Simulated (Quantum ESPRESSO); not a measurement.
# ordered Ga(1-x)Al(x)As in the cubic cell: a series in the share x of Al, part 4 of 6

What law, if any, do the results for ordered Ga(1-x)Al(x)As in the cubic cell follow against the share x of Al?

Quantum ESPRESSO 7.5; plane-wave DFT, LDA, GBRV ultrasoft pseudopotentials.

So far. Step 2 (Variable-cell relaxation, 0):  The last row is no step: it is a fresh SCF in the final cell with a new plane-wave basis, +3 meV from the row before.

## Step 5: Relaxing cell and ions, 0.25

System of this step: Ga(1-x)Al(x)As, x = 1/4, cubic cell. The structure is cubic, space group P-43m (No. 215). Conventional cell: a = 5.642 Å, b = 5.642 Å, c = 5.642 Å, α = 90.00°, β = 90.00°, γ = 90.00°. Nearest to Al lie 4 As at 2.44 Å. Nearest to Ga lie 4 As at 2.44 Å. Nearest to As lie 1 Al at 2.44 Å and 3 Ga at 2.44 Å. Farther neighbours are not listed.

Contents of m1.relax.in:

```
&control
  prefix = 'm1.relax'
  outdir = './out'
  pseudo_dir = './pseudo'
  nstep = 60
  forc_conv_thr = 0.0004
  calculation = 'vc-relax'
/
&system
  ibrav = 0
  nat = 8
  ntyp = 3
  ecutwfc = 50
  ecutrho = 250
  occupations = 'fixed'
/
&electrons
  conv_thr = 1e-10
  mixing_beta = 0.6
  electron_maxstep = 120
/
&ions
/
&cell
  cell_dofree = 'xyz'
  press_conv_thr = 0.3
/
ATOMIC_SPECIES
  Al  26.9815  al_lda_v1.uspp.F.UPF
  Ga  69.7230  ga_lda_v1.4.uspp.F.UPF
  As  74.9216  as_lda_v1.uspp.F.UPF
CELL_PARAMETERS angstrom
  5.64159000000000 0.00000000000000 0.00000000000000
  0.00000000000000 5.64159000000000 0.00000000000000
  0.00000000000000 0.00000000000000 5.64159000000000
ATOMIC_POSITIONS crystal
  Al  0.000000000000 0.000000000000 0.000000000000
  Ga  0.500000000000 0.500000000000 0.000000000000
  Ga  0.500000000000 0.000000000000 0.500000000000
  Ga  0.000000000000 0.500000000000 0.500000000000
  As  0.250000000000 0.250000000000 0.250000000000
  As  0.750000000000 0.750000000000 0.250000000000
  As  0.750000000000 0.250000000000 0.750000000000
  As  0.250000000000 0.750000000000 0.750000000000
K_POINTS automatic
  4 4 4 0 0 0
```

Started as:

```console
OMP_NUM_THREADS=1 mpirun -n 4 pw.x -nk 4 -in m1.relax.in > m1.relax.out
```

Log:

```text
[banner, memory and clock lines left out]
Program PWSCF v.7.5 starts
[...]
Message from routine setup:
[...]
number of electrons       =        80.00
     number of Kohn-Sham states=           40
     kinetic-energy cutoff     =      50.0000  Ry
     charge density cutoff     =     250.0000  Ry
[...]
number of k points=    10
[...]
Dense  grid:    80725 G-vectors     FFT dimensions: (  54,  54,  54)
[...]
Starting wfcs are   56 randomized atomic wfcs
[...]
estimated scf accuracy    <      12.22388683 Ry
[...]
estimated scf accuracy    <       6.95424768 Ry
[...]
estimated scf accuracy    <       0.28720282 Ry
[...]
estimated scf accuracy    <       0.01822569 Ry
[...]
estimated scf accuracy    <       0.00245669 Ry
[...]
estimated scf accuracy    <       0.00014507 Ry
[...]
estimated scf accuracy    <       0.00000535 Ry
[...]
estimated scf accuracy    <       0.00000239 Ry
[...]
estimated scf accuracy    <       0.00000030 Ry
[...]
estimated scf accuracy    <       0.00000003 Ry
[...]
estimated scf accuracy    <          3.3E-10 Ry
[...]
highest occupied level (ev):     6.4597
!    total energy              =   -1410.99631780 Ry
     estimated scf accuracy    <          7.2E-11 Ry
[...]
one-electron contribution =   -1297.87230006 Ry
     hartree contribution      =     674.71225483 Ry
     xc contribution           =    -272.03947240 Ry
     ewald contribution        =    -515.79680017 Ry
     convergence has been achieved in  12 iterations
[...]
Total force =     0.000847     Total SCF correction =     0.000012
[...]
estimated scf accuracy    <       0.00001196 Ry
[...]
estimated scf accuracy    <       0.00000696 Ry
[...]
estimated scf accuracy    <       0.00000006 Ry
[...]
estimated scf accuracy    <       0.00000003 Ry
[...]
estimated scf accuracy    <          1.6E-09 Ry
[...]
estimated scf accuracy    <          1.5E-10 Ry
[...]
highest occupied level (ev):     6.5212
!    total energy              =   -1410.99666403 Ry
     estimated scf accuracy    <          2.7E-12 Ry
[...]
one-electron contribution =   -1296.40042783 Ry
     hartree contribution      =     674.14093273 Ry
     xc contribution           =    -272.06499469 Ry
     ewald contribution        =    -516.67217424 Ry
     convergence has been achieved in   7 iterations
[...]
Total force =     0.000652     Total SCF correction =     0.000001
[...]
estimated scf accuracy    <       0.00002664 Ry
[...]
estimated scf accuracy    <       0.00001471 Ry
[...]
estimated scf accuracy    <       0.00000014 Ry
[...]
estimated scf accuracy    <       0.00000007 Ry
[...]
estimated scf accuracy    <          4.9E-09 Ry
[...]
estimated scf accuracy    <          1.2E-10 Ry
[...]
estimated scf accuracy    <          1.0E-11 Ry
[...]
estimated scf accuracy    <          2.8E-12 Ry
[...]
highest occupied level (ev):     6.6144
!    total energy              =   -1410.99687811 Ry
     estimated scf accuracy    <          1.8E-13 Ry
[...]
one-electron contribution =   -1294.19004943 Ry
     hartree contribution      =     673.28430684 Ry
     xc contribution           =    -272.10361528 Ry
     ewald contribution        =    -517.98752024 Ry
     convergence has been achieved in   9 iterations
[...]
Total force =     0.000265     Total SCF correction =     0.000000
[...]
estimated scf accuracy    <       0.00000023 Ry
[...]
estimated scf accuracy    <       0.00000013 Ry
[...]
estimated scf accuracy    <          1.2E-09 Ry
[...]
estimated scf accuracy    <          6.9E-10 Ry
[...]
estimated scf accuracy    <          3.6E-11 Ry
[...]
estimated scf accuracy    <          5.4E-12 Ry
[...]
highest occupied level (ev):     6.6236
!    total energy              =   -1410.99687569 Ry
     estimated scf accuracy    <          2.3E-13 Ry
[...]
one-electron contribution =   -1293.98062807 Ry
     hartree contribution      =     673.20374821 Ry
     xc contribution           =    -272.10737299 Ry
     ewald contribution        =    -518.11262285 Ry
     convergence has been achieved in   7 iterations
[...]
Total force =     0.000163     Total SCF correction =     0.000000
[...]
number of electrons       =        80.00
     number of Kohn-Sham states=           40
     kinetic-energy cutoff     =      50.0000  Ry
     charge density cutoff     =     250.0000  Ry
[...]
number of k points=    10
[...]
Dense  grid:    79885 G-vectors     FFT dimensions: (  54,  54,  54)
[...]
Starting wfcs are   56 randomized atomic wfcs
[...]
estimated scf accuracy    <      15.98357047 Ry
[...]
estimated scf accuracy    <      10.97696211 Ry
[...]
estimated scf accuracy    <       0.68845682 Ry
[...]
estimated scf accuracy    <       0.10303754 Ry
[...]
estimated scf accuracy    <       0.00127681 Ry
[...]
estimated scf accuracy    <       0.00101655 Ry
[...]
estimated scf accuracy    <       0.00010386 Ry
[...]
estimated scf accuracy    <       0.00003850 Ry
[...]
estimated scf accuracy    <       0.00000629 Ry
[...]
estimated scf accuracy    <       0.00000033 Ry
[...]
estimated scf accuracy    <       0.00000005 Ry
[...]
estimated scf accuracy    <          6.6E-09 Ry
[...]
estimated scf accuracy    <          7.8E-10 Ry
[...]
estimated scf accuracy    <          3.2E-11 Ry
[...]
estimated scf accuracy    <          1.6E-11 Ry
[...]
highest occupied level (ev):     6.6236
!    total energy              =   -1410.99674612 Ry
     estimated scf accuracy    <          1.4E-13 Ry
[...]
one-electron contribution =   -1293.98041482 Ry
     hartree contribution      =     673.20379911 Ry
     xc contribution           =    -272.10750756 Ry
     ewald contribution        =    -518.11262285 Ry
     convergence has been achieved in  16 iterations
[...]
Total force =     0.000161     Total SCF correction =     0.000000
[...]
```

Elapsed: 1.9 min, on 4 MPI ranks of Arm Neoverse V2, shared host; peak memory 0.69 GiB; 7.6 min of CPU time.

The steps of the relaxation:

```tsv
step	energy less that of the first step (eV)	largest force (eV/Å)	volume (Å³)
1	0.0000	0.0109	179.56
2	-0.0047	0.0084	178.64
3	-0.0076	0.0034	177.26
4	-0.0076	0.0021	177.13
5	-0.0058	0.0021	177.13
```

```tsv
conventional cell, symmetrised	before	after	change
a (Å)	5.642	5.616	-0.5 %
b (Å)	5.642	5.616	-0.5 %
c (Å)	5.642	5.616	-0.5 %
volume (Å³/atom)	22.44	22.14	-1.4 %
```

 The last row is no step: it is a fresh SCF in the final cell with a new plane-wave basis, +2 meV from the row before.

Read from the output:

```
free energy                    : -19197.5887 eV
valence top, on the run's zero : 6.624 eV
```

## Step 6: Ground state, 0.25

Contents of m1.scf.in:

```
&control
  prefix = 'm1.scf'
  outdir = './out'
  pseudo_dir = './pseudo'
  calculation = 'scf'
  tprnfor = .true.
/
&system
  ibrav = 0
  nat = 8
  ntyp = 3
  ecutwfc = 40
  ecutrho = 200
  occupations = 'fixed'
  nbnd = 44
/
&electrons
  conv_thr = 1e-09
  mixing_beta = 0.6
  electron_maxstep = 120
/
ATOMIC_SPECIES
  Al  26.9815  al_lda_v1.uspp.F.UPF
  Ga  69.7230  ga_lda_v1.4.uspp.F.UPF
  As  74.9216  as_lda_v1.uspp.F.UPF
CELL_PARAMETERS angstrom
  5.61602461000000 0.00000000000000 0.00000000000000
  0.00000000000000 5.61602461000000 0.00000000000000
  0.00000000000000 0.00000000000000 5.61602461000000
ATOMIC_POSITIONS crystal
  Al  0.000000000000 0.000000000000 0.000000000000
  Ga  0.500000000000 0.500000000000 0.000000000000
  Ga  0.500000000000 0.000000000000 0.500000000000
  Ga  0.000000000000 0.500000000000 0.500000000000
  As  0.250075451500 0.250075451500 0.250075451500
  As  0.749924548500 0.749924548500 0.250075451500
  As  0.749924548500 0.250075451500 0.749924548500
  As  0.250075451500 0.749924548500 0.749924548500
K_POINTS automatic
  6 6 6 0 0 0
```

Started as:

```console
OMP_NUM_THREADS=1 mpirun -n 4 pw.x -nk 4 -in m1.scf.in > m1.scf.out
```

Log:

```text
[banner, memory and clock lines left out]
Program PWSCF v.7.5 starts
[...]
Message from routine setup:
[...]
number of electrons       =        80.00
     number of Kohn-Sham states=           44
     kinetic-energy cutoff     =      40.0000  Ry
     charge density cutoff     =     200.0000  Ry
[...]
number of k points=    20
[...]
Dense  grid:    57243 G-vectors     FFT dimensions: (  48,  48,  48)
[...]
Starting wfcs are   56 randomized atomic wfcs
[...]
estimated scf accuracy    <      12.85331737 Ry
[...]
estimated scf accuracy    <       7.70853955 Ry
[...]
estimated scf accuracy    <       0.33284405 Ry
[...]
estimated scf accuracy    <       0.04569331 Ry
[...]
estimated scf accuracy    <       0.00209838 Ry
[...]
estimated scf accuracy    <       0.00034918 Ry
[...]
estimated scf accuracy    <       0.00003246 Ry
[...]
estimated scf accuracy    <       0.00000273 Ry
[...]
estimated scf accuracy    <       0.00000028 Ry
[...]
estimated scf accuracy    <       0.00000004 Ry
[...]
estimated scf accuracy    <          5.0E-09 Ry
[...]
highest occupied, lowest unoccupied level (ev):     6.6218    7.4049
!    total energy              =   -1410.99009386 Ry
     estimated scf accuracy    <          3.4E-10 Ry
[...]
one-electron contribution =   -1293.98758571 Ry
     hartree contribution      =     673.22154214 Ry
     xc contribution           =    -272.11142743 Ry
     ewald contribution        =    -518.11262286 Ry
     convergence has been achieved in  12 iterations
[...]
Total force =     0.000325     Total SCF correction =     0.000020
[...]
```

Wall time 32 s (4 MPI ranks); peak memory 0.59 GiB.

Read from the output:

- free energy: -19197.4982 eV
- valence top, on the run's zero: 6.622 eV
- conduction bottom, on the run's zero: 7.405 eV
- gap by band count: 0.7832 eV

## Step 7: Complex bands with pwcond.x, 0.25

Contents of m1.cbs.in:

```
&inputcond
  outdir = './out'
  prefixl = 'm1.scf'
  band_file = 'm1.cbs'
  ikind = 0
  ewind = 4.0
  epsproj = 1e-05
  nz1 = 7
  energy0 = 3.5
  denergy = -0.1
/
3
  0.00000000 0.00000000 1.00000000
  0.50000000 0.00000000 1.00000000
  0.50000000 0.50000000 1.00000000
46
```

Started as:

```console
OMP_NUM_THREADS=1 mpirun -n 4 pwcond.x -in m1.cbs.in > m1.cbs.out
```

Log:

```text
[banner, memory and clock lines left out]
Program PWCOND v.7.5 starts

          URL

     ./out/m1.scf.save/

     IMPORTANT: XC functional enforced from input :
     Exchange-correlation= PZ
                           (   1   1   0   0   0   0   0)
     Any further DFT definition will be discarded
     Please, verify this is what you really want

     Reading collected, re-writing distributed wavefunctions

===== INPUT FILE containing the left lead =====

     GEOMETRY:

     lattice parameter (alat)  =      10.6127  a.u.
     the volume                =    1195.3184 (a.u.)^3
[...]
Right moving states:
   k1(2pi/a)   k2(2pi/a)   E-Ef (eV)
 Left moving states:
   k1(2pi/a)   k2(2pi/a)   E-Ef (eV)

---  E-Ef =   -1.0000000  k =    0.5000000   0.5000000
---  ie =         46  ik =          3
 Nchannels of the left tip =            0
 Right moving states:
   k1(2pi/a)   k2(2pi/a)   E-Ef (eV)
 Left moving states:
   k1(2pi/a)   k2(2pi/a)   E-Ef (eV)

Note: The following floating-point exceptions are signalling: IEEE_UNDERFLOW_FLAG
Note: The following floating-point exceptions are signalling: IEEE_UNDERFLOW_FLAG
Note: The following floating-point exceptions are signalling: IEEE_UNDERFLOW_FLAG
Note: The following floating-point exceptions are signalling: IEEE_UNDERFLOW_FLAG
```

Wall time 28 min (4 MPI ranks); peak memory 0.72 GiB; 1.9 h of CPU time.

K across = (0, 0) in the cell's reciprocal vectors; values within 0.0025 1/Å of each other count once, columns are sorted by size at each energy, a dash where no further value was kept. Im kz of the slowest decaying states against energy, zero at the highest filled level of the SCF mesh:

```tsv
energy (eV)	decay 1 (Å⁻¹)	decay 2 (Å⁻¹)	decay 3 (Å⁻¹)
-1.00	0.268	0.283	0.294
-0.80	0.268	0.281	0.297
-0.70	0.267	0.279	0.297
-0.50	0.264	0.273	0.296
-0.40	0.262	0.269	0.294
-0.20	0.255	0.259	0.29
-0.10	0.251	0.254	0.287
0.00	0.008	0.013	0.246
0.10	0.034	0.098	0.239
0.20	0.044	0.136	0.23
0.40	0.05	0.198	0.22
0.60	0.042	0.203	0.253
0.70	0.031	0.193	0.204
0.90	0.16	0.169	0.237
1.00	0.14	0.155	0.244
1.20	0.089	0.119	0.143
1.30	0.043	0.048	0.096
1.50	0.247	0.269	1.35
1.60	0.23	0.271	1.34
1.80	0.191	0.272	1.33
1.90	0.169	0.272	1.32
2.10	0.004	0.113	0.269
2.30	0.263	1.29	1.51
2.40	0.259	1.28	1.50
2.60	0.249	1.26	1.48
2.70	0.013	0.242	1.25
2.90	0.042	0.227	1.24
3.00	0.035	0.217	1.23
3.20	0.006	0.195	1.21
3.30	0.01	0.181	1.20
3.50	0.061	0.148	1.19
```

## Step 8: Variable-cell relaxation, 0.5

System of this step: Ga(1-x)Al(x)As, x = 2/4, cubic cell. The structure is tetragonal, space group P-4m2 (No. 115). Conventional cell: a = 3.986 Å, b = 3.986 Å, c = 5.637 Å, α = 90.00°, β = 90.00°, γ = 90.00°. Nearest to Al lie 4 As at 2.44 Å. Ga has 4 As at 2.44 Å nearest. Nearest to As lie 2 Al at 2.44 Å and 2 Ga at 2.44 Å. Farther neighbours are not listed.

Contents of m2.relax.in:

```
&control
  prefix = 'm2.relax'
  outdir = './out'
  pseudo_dir = './pseudo'
  nstep = 60
  forc_conv_thr = 0.0004
  calculation = 'vc-relax'
/
&system
  ibrav = 0
  nat = 8
  ntyp = 3
  ecutwfc = 50
  ecutrho = 250
  occupations = 'fixed'
/
&electrons
  conv_thr = 1e-10
  mixing_beta = 0.6
  electron_maxstep = 120
/
&ions
/
&cell
  cell_dofree = 'xyz'
  press_conv_thr = 0.3
/
ATOMIC_SPECIES
  Al  26.9815  al_lda_v1.uspp.F.UPF
  Ga  69.7230  ga_lda_v1.4.uspp.F.UPF
  As  74.9216  as_lda_v1.uspp.F.UPF
CELL_PARAMETERS angstrom
  5.63668000000000 0.00000000000000 0.00000000000000
  0.00000000000000 5.63668000000000 0.00000000000000
  0.00000000000000 0.00000000000000 5.63668000000000
ATOMIC_POSITIONS crystal
  Al  0.000000000000 0.000000000000 0.000000000000
  Ga  0.500000000000 0.500000000000 0.000000000000
  Al  0.500000000000 0.000000000000 0.500000000000
  Ga  0.000000000000 0.500000000000 0.500000000000
  As  0.250000000000 0.250000000000 0.250000000000
  As  0.750000000000 0.750000000000 0.250000000000
  As  0.750000000000 0.250000000000 0.750000000000
  As  0.250000000000 0.750000000000 0.750000000000
K_POINTS automatic
  4 4 4 0 0 0
```

Started as:

```console
OMP_NUM_THREADS=1 mpirun -n 4 pw.x -nk 4 -in m2.relax.in > m2.relax.out
```

Log:

```text
[banner, memory and clock lines left out]
Program PWSCF v.7.5 starts
[...]
Message from routine setup:
[...]
number of electrons       =        64.00
     number of Kohn-Sham states=           32
     kinetic-energy cutoff     =      50.0000  Ry
     charge density cutoff     =     250.0000  Ry
[...]
number of k points=    18
[...]
Dense  grid:    80725 G-vectors     FFT dimensions: (  54,  54,  54)
[...]
Starting wfcs are   48 randomized atomic wfcs
[...]
estimated scf accuracy    <       4.99034791 Ry
[...]
estimated scf accuracy    <       2.61599548 Ry
[...]
estimated scf accuracy    <       0.07604981 Ry
[...]
estimated scf accuracy    <       0.00377763 Ry
[...]
estimated scf accuracy    <       0.00145045 Ry
[...]
estimated scf accuracy    <       0.00030399 Ry
[...]
estimated scf accuracy    <       0.00000652 Ry
[...]
estimated scf accuracy    <       0.00000435 Ry
[...]
estimated scf accuracy    <       0.00000042 Ry
[...]
estimated scf accuracy    <          5.4E-09 Ry
[...]
estimated scf accuracy    <          9.5E-09 Ry
[...]
estimated scf accuracy    <          5.4E-10 Ry
[...]
highest occupied level (ev):     5.9183
!    total energy              =   -1002.68747616 Ry
     estimated scf accuracy    <          4.3E-11 Ry
[...]
one-electron contribution =    -914.06383637 Ry
     hartree contribution      =     478.61711780 Ry
     xc contribution           =    -228.55244174 Ry
     ewald contribution        =    -338.68831586 Ry
     convergence has been achieved in  13 iterations
[...]
Total force =     0.000290     Total SCF correction =     0.000003
[...]
estimated scf accuracy    <       0.00000440 Ry
[...]
estimated scf accuracy    <       0.00000281 Ry
[...]
estimated scf accuracy    <       0.00000003 Ry
[...]
estimated scf accuracy    <       0.00000002 Ry
[...]
estimated scf accuracy    <          8.1E-10 Ry
[...]
estimated scf accuracy    <          6.5E-10 Ry
[...]
highest occupied level (ev):     5.9488
!    total energy              =   -1002.68757468 Ry
     estimated scf accuracy    <          9.7E-13 Ry
[...]
one-electron contribution =    -913.55220298 Ry
     hartree contribution      =     478.42760957 Ry
     xc contribution           =    -228.56598854 Ry
     ewald contribution        =    -338.99699273 Ry
     convergence has been achieved in   7 iterations
[...]
Total force =     0.000232     Total SCF correction =     0.000001
[...]
estimated scf accuracy    <       0.00000952 Ry
[...]
estimated scf accuracy    <       0.00000612 Ry
[...]
estimated scf accuracy    <       0.00000006 Ry
[...]
estimated scf accuracy    <       0.00000005 Ry
[...]
estimated scf accuracy    <          1.6E-09 Ry
[...]
estimated scf accuracy    <          1.3E-09 Ry
[...]
estimated scf accuracy    <          2.6E-12 Ry
[...]
estimated scf accuracy    <          2.3E-12 Ry
[...]
highest occupied level (ev):     5.9933
!    total energy              =   -1002.68763261 Ry
     estimated scf accuracy    <          9.1E-13 Ry
[...]
one-electron contribution =    -912.80119095 Ry
     hartree contribution      =     478.14939653 Ry
     xc contribution           =    -228.58587679 Ry
     ewald contribution        =    -339.44996140 Ry
     convergence has been achieved in   9 iterations
[...]
Total force =     0.000107     Total SCF correction =     0.000001
[...]
estimated scf accuracy    <       0.00000017 Ry
[...]
estimated scf accuracy    <       0.00000012 Ry
[...]
estimated scf accuracy    <          1.3E-09 Ry
[...]
estimated scf accuracy    <          1.0E-09 Ry
[...]
estimated scf accuracy    <          4.6E-11 Ry
[...]
estimated scf accuracy    <          1.9E-11 Ry
[...]
highest occupied level (ev):     5.9989
!    total energy              =   -1002.68763350 Ry
     estimated scf accuracy    <          9.0E-13 Ry
[...]
one-electron contribution =    -912.70254987 Ry
     hartree contribution      =     478.11248567 Ry
     xc contribution           =    -228.58841577 Ry
     ewald contribution        =    -339.50915353 Ry
     convergence has been achieved in   7 iterations
[...]
Total force =     0.000063     Total SCF correction =     0.000002
[...]
number of electrons       =        64.00
     number of Kohn-Sham states=           32
     kinetic-energy cutoff     =      50.0000  Ry
     charge density cutoff     =     250.0000  Ry
[...]
number of k points=    18
[...]
Dense  grid:    80237 G-vectors     FFT dimensions: (  54,  54,  54)
[...]
Starting wfcs are   48 randomized atomic wfcs
[...]
estimated scf accuracy    <       6.16975545 Ry
[...]
estimated scf accuracy    <       3.95538521 Ry
[...]
estimated scf accuracy    <       0.16964250 Ry
[...]
estimated scf accuracy    <       0.01793888 Ry
[...]
estimated scf accuracy    <       0.00293074 Ry
[...]
estimated scf accuracy    <       0.00078093 Ry
[...]
estimated scf accuracy    <       0.00003008 Ry
[...]
estimated scf accuracy    <       0.00001544 Ry
[...]
estimated scf accuracy    <       0.00000019 Ry
[...]
estimated scf accuracy    <       0.00000003 Ry
[...]
estimated scf accuracy    <       0.00000002 Ry
[...]
estimated scf accuracy    <          1.8E-09 Ry
[...]
estimated scf accuracy    <          1.9E-10 Ry
[...]
estimated scf accuracy    <          1.7E-11 Ry
[...]
estimated scf accuracy    <          2.1E-11 Ry
[...]
estimated scf accuracy    <          2.5E-12 Ry
[...]
highest occupied level (ev):     5.9989
!    total energy              =   -1002.68757758 Ry
     estimated scf accuracy    <          2.1E-13 Ry
[...]
one-electron contribution =    -912.70242507 Ry
     hartree contribution      =     478.11249092 Ry
     xc contribution           =    -228.58848990 Ry
     ewald contribution        =    -339.50915353 Ry
     convergence has been achieved in  17 iterations
[...]
Total force =     0.000062     Total SCF correction =     0.000001
[...]
```

Wall time 2.3 min (4 MPI ranks); peak memory 0.75 GiB; 9.1 min of CPU time.

Relaxation path:

```tsv
step	energy less that of the first step (eV)	largest force (eV/Å)	volume (Å³)
1	0.0000	0.0037	179.09
2	-0.0013	0.0030	178.60
3	-0.0021	0.0014	177.89
4	-0.0021	0.0008	177.80
5	-0.0014	0.0008	177.80
```

```tsv
cell as run	before	after	change
a (Å)	5.637	5.624	-0.2 %
b (Å)	5.637	5.622	-0.3 %
c (Å)	5.637	5.624	-0.2 %
volume (Å³/atom)	22.39	22.22	-0.7 %
```

 The last row is no step: it is a fresh SCF in the final cell with a new plane-wave basis, +1 meV from the row before.

This step gave:

- free energy: -13642.2595 eV
- valence top, on the run's zero: 5.999 eV

(Part 4 of 6 ends here.)

[Logs are printed without paths, hosts, clocks, repeated set-up lines and the standing remarks that a program may print on its own settings, such as how far it seeks lower states.]

[Hosts, paths, dates, database ids (printed as entryN), source tags and the programs' standing remarks are cut or masked in the printed files.]

[Maps of the electrostatic potential energy from the unnamed code leave out the sawtooth potential of an applied field or a dipole correction, so their vacuum need not be flat; planar profiles and work functions include it.]
